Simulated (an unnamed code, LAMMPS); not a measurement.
**A faulty run on amorphous poly(propylene oxide) (as short chains C35O12H72) at 300 K (238 atoms)**

Program: the unnamed code. The cell: 70 C, 24 O and 144 H.

input.yaml

```yaml
crystal:
  lattice:
    - [13.15162, 0.0, 0.0]
    - [0.0, 13.15162, 0.0]
    - [0.0, 0.0, 13.15162]
  atoms:
    - { symbol: C, position: [0.62157, 0.9022, 0.15631] }
    - { symbol: O, position: [0.66088, 0.80306, 0.17122] }
    - { symbol: C, position: [0.71021, 0.7667, 0.0824] }
    - { symbol: C, position: [0.78129, 0.67177, 0.10068] }
    - { symbol: C, position: [0.87498, 0.7101, 0.1643] }
    - { symbol: O, position: [0.82166, 0.63139, 0.00381] }
    - { symbol: C, position: [0.87628, 0.53592, 0.02475] }
    - { symbol: C, position: [0.87689, 0.48383, 0.92222] }
    - { symbol: C, position: [0.9338, 0.54819, 0.84637] }
    - { symbol: O, position: [0.93113, 0.38548, 0.92231] }
    - { symbol: C, position: [0.87208, 0.30913, 0.9636] }
    - { symbol: C, position: [0.93305, 0.21433, 0.96213] }
    - { symbol: C, position: [0.02131, 0.22236, 0.03618] }
    - { symbol: O, position: [0.86294, 0.12932, 0.9914] }
    - { symbol: C, position: [0.90024, 0.03195, 0.96175] }
    - { symbol: C, position: [0.85005, 0.98608, 0.87229] }
    - { symbol: C, position: [0.73453, 0.01588, 0.86314] }
    - { symbol: O, position: [0.86555, 0.88062, 0.87082] }
    [... 214 atom lines left out ...]
    - { symbol: H, position: [0.40605, 0.18302, 0.36939] }
    - { symbol: H, position: [0.47398, 0.14513, 0.47919] }
    - { symbol: H, position: [0.37278, 0.22364, 0.49591] }
    - { symbol: H, position: [0.35368, 0.98769, 0.6923] }
    - { symbol: H, position: [0.41856, 0.95892, 0.57368] }
    - { symbol: H, position: [0.44169, 0.07002, 0.6303] }
kpoints:
  mp_grid: { grid: [1, 1, 1] }
hamiltonian:
  xc: pbe
  dispersion: d4
  hubbard: { sites: [{ species: C, l: p, u_eff: 20.0 }] }
scf:
  occupations: { method: fixed }
  max_iter: 75
output:
  forces: true
```

Launch:

```bash
$ dft run input.yaml --threads 4 --pin off --max-ram 8192MiB --backend cpu --events-out ev --progress --plain --runs-dir out
```

Numbers of over 12 decimals in the logs are rounded to 6 here.

The log of the run:

```text
C: projections on atomic orbitals take those of the free atom [He] 2s2 2p2, of charge +0.00 (hamiltonian.pseudopotentials.projection_atoms); the dataset's partial waves leave at most 3.7e-9 of an orbital's norm unspanned inside its sphere
O: projections on atomic orbitals take those of the free atom [He] 2s2 2p4, of charge +0.00 (hamiltonian.pseudopotentials.projection_atoms); the dataset's partial waves leave at most 1.9e-8 of an orbital's norm unspanned inside its sphere
H: projections on atomic orbitals take those of the free atom 1s1, of charge +0.00 (hamiltonian.pseudopotentials.projection_atoms); the dataset's partial waves leave at most 1.2e-11 of an orbital's norm unspanned inside its sphere
Engine: dft, aarch64-unknown-linux-gnu
Pseudopotentials: kind: paw
Pseudopotential: C, paw, valence charge 4, recommended cutoff 420 eV (normal), C.paw
Pseudopotential: O, paw, valence charge 6, recommended cutoff 420 eV (normal), O.paw
Pseudopotential: H, paw, valence charge 1, recommended cutoff 420 eV (normal), H.paw
[... 5 lines on functional and potentials left out ...]
Crystal: 238 atoms, lattice volume = 2274.771 Å³
Basis set: ecut = 420 eV, 44299 PW (Γ), exchange–correlation on 180×180×180 points (8 copies of the dense FFT grid, shifted against one another)
Bands: 522, of which v1, the nominal top of the filled ones, is band 284 counted from 1 (283 counted from 0)
Symmetry: 1 space group operations
Space group: P1 (ITA 1), of the structure as read, at distance tolerance 1.3e-4 Å
k-points: 1
[... 7 lines on functional and potentials left out ...]
Initial density: superposition of atomic densities (chi_scale 0.1, normalization cell, long waves of neutral atoms under a Hubbard term (reshape's long-wave potential 0.79 eV rms, cloud 1.07 Å wide))
Initial wavefunctions: pseudopotential atomic-orbital guess
Functional: x = pbe(κ = 0.804, μ = 0.219515), c = pbe(β = 0.066725)
SCF iter   1: F=—  HF=-32393.356678 eV  |F-HF|=—  |Δ(HF+E_count)|=         —  Δρ=1.17e-1  dr2=2.41e2  ethr=3.10e-3  ⟨swp⟩=4.0  Hψ=1610  notcnv=0  defer=236
preconditioner: auto → Resta (q_TF=auto, 2.165 Å⁻¹)  ε∞=2.2  [insulator: Δε(μ)=5.289 eV  Ē_g=15.946 eV  n_scr=388 (ndim 8)  ℏωp=17.8 eV  f_vac=0.111  ε∞_Penn≈2.2]
SCF iter   2: F=—  HF=-32426.712675 eV  |F-HF|=—  |Δ(HF+E_count)|=    3.34e1  Δρ=5.29e-2  dr2=5.95e1  ethr=3.10e-3  ⟨swp⟩=4.0  Hψ=990  notcnv=0  defer=235
SCF iter   3: F=—  HF=-32473.388433 eV  |F-HF|=—  |Δ(HF+E_count)|=    4.67e1  Δρ=1.95e-2  dr2=8.02e0  ethr=3.10e-3  ⟨swp⟩=3.0  Hψ=800  notcnv=0  defer=234
SCF iter   4: F=—  HF=-32475.183592 eV  |F-HF|=—  |Δ(HF+E_count)|=    1.80e0  Δρ=1.61e-2  dr2=4.10e0  ethr=1.41e-3  ⟨swp⟩=2.0  Hψ=822  notcnv=0  defer=233
SCF iter   5: F=—  HF=-32474.435013 eV  |F-HF|=—  |Δ(HF+E_count)|=   7.49e-1  Δρ=3.02e-3  dr2=1.91e-1  ethr=7.22e-4  ⟨swp⟩=2.0  Hψ=794  notcnv=0  defer=235
SCF iter   6: F=—  HF=-32474.462586 eV  |F-HF|=—  |Δ(HF+E_count)|=   2.76e-2  Δρ=1.07e-3  dr2=2.12e-2  ethr=3.36e-5  ⟨swp⟩=3.0  Hψ=581  notcnv=0  defer=236
SCF iter   7: F=—  HF=-32474.501709 eV  |F-HF|=—  |Δ(HF+E_count)|=   3.91e-2  Δρ=1.16e-3  dr2=2.32e-2  ethr=3.72e-6  ⟨swp⟩=3.0  Hψ=699  notcnv=0  defer=236
SCF iter   8: F=—  HF=-32474.502038 eV  |F-HF|=—  |Δ(HF+E_count)|=   3.29e-4  Δρ=3.40e-4  dr2=2.18e-3  ethr=3.72e-6  ⟨swp⟩=3.0  Hψ=581  notcnv=0  defer=235
SCF iter   9: F=—  HF=-32474.505200 eV  |F-HF|=—  |Δ(HF+E_count)|=   3.16e-3  Δρ=1.49e-4  dr2=4.12e-4  ethr=3.84e-7  ⟨swp⟩=3.0  Hψ=848  notcnv=0  defer=236
SCF iter  10: F=—  HF=-32474.506053 eV  |F-HF|=—  |Δ(HF+E_count)|=   8.53e-4  Δρ=1.88e-4  dr2=6.24e-4  ethr=7.26e-8  ⟨swp⟩=3.0  Hψ=808  notcnv=0  defer=235
SCF iter  11: F=—  HF=-32474.506024 eV  |F-HF|=—  |Δ(HF+E_count)|=   2.87e-5  Δρ=6.12e-5  dr2=6.39e-5  ethr=7.26e-8  ⟨swp⟩=3.0  Hψ=646  notcnv=0  defer=233
SCF iter  12: F=—  HF=-32474.506360 eV  |F-HF|=—  |Δ(HF+E_count)|=   3.36e-4  Δρ=2.27e-5  dr2=9.08e-6  ethr=1.12e-8  ⟨swp⟩=3.0  Hψ=730  notcnv=0  defer=229
SCF iter  13: F=—  HF=-32474.506384 eV  |F-HF|=—  |Δ(HF+E_count)|=   2.37e-5  Δρ=2.28e-5  dr2=9.34e-6  ethr=1.60e-9  ⟨swp⟩=4.0  Hψ=765  notcnv=0  defer=229
SCF iter  14: F=—  HF=-32474.506386 eV  |F-HF|=—  |Δ(HF+E_count)|=   2.40e-6  Δρ=1.42e-5  dr2=3.47e-6  ethr=1.60e-9  ⟨swp⟩=3.0  Hψ=720  notcnv=0  defer=229
SCF iter  15: F=—  HF=-32474.506386 eV  |F-HF|=—  |Δ(HF+E_count)|=   3.02e-7  Δρ=3.00e-6  dr2=1.57e-7  ethr=6.11e-10  ⟨swp⟩=3.0  Hψ=593  notcnv=0  defer=229
SCF iter  16: F=-32474.506387 eV  HF=-32474.506387 eV  |F-HF|=3.27e-9  |Δ(HF+E_count)|=   4.09e-7  Δρ=1.83e-6  dr2=5.82e-8  ethr=1.76e-11  ⟨swp⟩=5.0  Hψ=1380  notcnv=0
SCF 1 converged in 16 iterations: F = -32474.506387 eV  dr2 = 5.82e-8
[...]
SCF converged after 16 iterations
Free energy (F): -32474.506387 eV
Harris-Foulkes:  -32474.506387 eV  (|F-HF|=3.27e-9)
Internal energy: -32474.506387 eV  (E = F + TS)
E sigma→0 (E₀):  -32474.506387 eV
Fermi energy:    0.433618 eV
--- Per-component energies (eV) ---
  E_band       = -4347.421294
  E_kinetic    = 12716.296201
  E_local      = -45111.089777  (includes V_loc(G=0)·N_el)
  E_nonlocal   = 3303.444172
  E_hartree    = 17317.122237
  E_xc         = -6447.284151
  E_vxc        = -8117.164747  (∫ρ·V_xc dr)
  E_hubbard    = 971.499230  (on-site DFT+U / exact-exchange correction)
  E_vhub       = -313.404560  (the Hubbard potential's part of the band-sum identity)
  E_paw        = -10849.736422  (= ΣΔE_a)
  E_vpaw       = -1459.597394  (= ΣTr[D̂ρ^β])
  E_aug_tail   = -0.129500  (compensation charges beyond the density's cutoff)
  E_ewald      = -4363.818099
  E_disp       = -10.810277  (pairwise vdW)
  E_smearing   = -0.000000  (= −TS)
  E_closure    = 0.000000  (closes the sum)
  Σ components = -32474.506387   (vs F -32474.506387, Δ=0.00e0)
--- Forces (eV/Å), atoms counted from 1 ---
  atom   1  C     -2.13142593     0.74554969     1.19319152
  atom   2  O     -0.61500469    -2.03583917     0.98203404
  atom   3  C      1.33202548    -0.45031063    -1.80665371
  atom   4  C      0.56828063     1.26453189     1.43742646
  atom   5  C      0.36780895     0.16156257    -1.06836984
  atom   6  O     -0.93406981    -0.24634272     0.95679848
  atom   7  C     -0.53116249    -0.64663939    -0.16809865
  atom   8  C     -0.98309864     0.55382323    -1.36141504
  atom   9  C      0.93726452     0.17428447    -0.78407842
  atom  10  O      0.45256675     1.92314865    -0.48174136
  atom  11  C     -1.05825318    -1.40836724     0.41136927
  atom  12  C      0.54646660    -0.04953976     2.29388176
  atom  13  C      1.40932030    -0.90800933     1.28426128
  atom  14  O     -0.13611521     0.82112125     0.38181782
[...]
atom 237  H      0.29778523    -1.43504588    -0.79695047
  atom 238  H     -0.01907011     0.01693283     0.31677366
  max |Σ_I F_I| component: 3.31e-3 eV/Å
Occupation matrices written to <dir>
```

Wall time 46 s (4 threads of Arm Neoverse V2, shared host); peak memory 3.2 GiB; 3 min of CPU time.

Reading the cycles: dr2 is the Hartree energy of the density residual (eV), the measure of convergence; HF is the Harris–Foulkes estimate of the energy, which meets the free energy F at convergence.

Against a sound run (Kohn-Sham DFT, PBE+D4, PAW (set soft_2), plane waves):

- r.m.s. difference of force components: 512.1 meV/Å
- longest difference of force vectors: 2094 meV/Å
- force difference over r.m.s. force: 59.01 %

Q: Name the fault and the fix.

An enormous U: hamiltonian.hubbard.sites = [{"species": "C", "l": "p", "u_eff": 20.0}].

The fix is to take out hamiltonian.hubbard.sites.

The run converged all the same, so the exit status doesn't show the fault.

[Logs are printed without paths, hosts, clocks, repeated set-up lines and the standing remarks that a program may print on its own settings, such as how far it seeks lower states.]

[Hosts, paths, dates, database ids (printed as entryN), source tags and the programs' standing remarks are cut or masked in the printed files.]
